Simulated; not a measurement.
Records of electronic-structure calculations. Some values are withheld and marked by numbers in brackets.

**Relaxing random alloy of the bcc W-Ti line, x = 0.625 (64 atoms)**

The cell holds 64 atoms: 24 W and 40 Ti. Cell: a = 12.796 Å, b = 12.856 Å, c = 6.450 Å, α = 89.6°, β = 89.9°, γ = 89.9°. It derives from W (bcc W-Ti) and Ti, repeated 4×4×2. bcc W-Ti: 64 atoms, 40 of 64 W sites given to Ti at random, cell and internal coordinates interpolated linearly between the end members (Vegard's rule), displaced by a Gaussian of 0.02 Å. Lattice constants are starting values near those of PBE; then relaxed.

| Property | Result |
| --- | --- |
| method | Kohn-Sham DFT, PBE, PAW (set soft_2), plane waves |
| program | unnamed code |
| settings of one run | cutoff 420 eV, 2×2×3 k-mesh, Fermi-Dirac occupations, smearing width 0.1 eV, threads 4, repeats 1×1×1, PAW set soft 2 |
| cost | 4 runs, 52 min in all on 4 threads of Arm Neoverse V1, shared host (the runs of this entry) |
| notes | 293 levels are partly filled, by over 2 % (on the run’s k-points), as in a metal. The host structure and its lattice constant were typed by rule, without a check against the phase diagram. The levels lack spin–orbit coupling, which is large for the heavy elements here. |
| energy change in the relaxation | -37.05 meV/atom |
| r.m.s. displacement | [1] |
| largest displacement | 0.213 Å |
| free energy per atom | -5456.6109 eV/atom |
| density | 9.901 g/cm³ |
| pressure | 0.0106 GPa |
| r.m.s. force component | 0.00745 eV/Å |
| wall time of the 4 DFT runs | 52 min |

**Question.** What are the withheld values?

[1] r.m.s. displacement (Ti5W3 (random alloy of the bcc W-Ti line, x = 0.625)): 0.098 Å. Relaxation lowers the energy by 37.0 meV/atom and moves atoms by 0.098 Å r.m.s.; the r.m.s. force component goes from 0.45 to 0.0075 eV/Å. Displacements are taken in the final cell, so they leave out its strain.

[Hosts, paths, dates, database ids (printed as entryN), source tags and the programs' standing remarks are cut or masked in the printed files.]
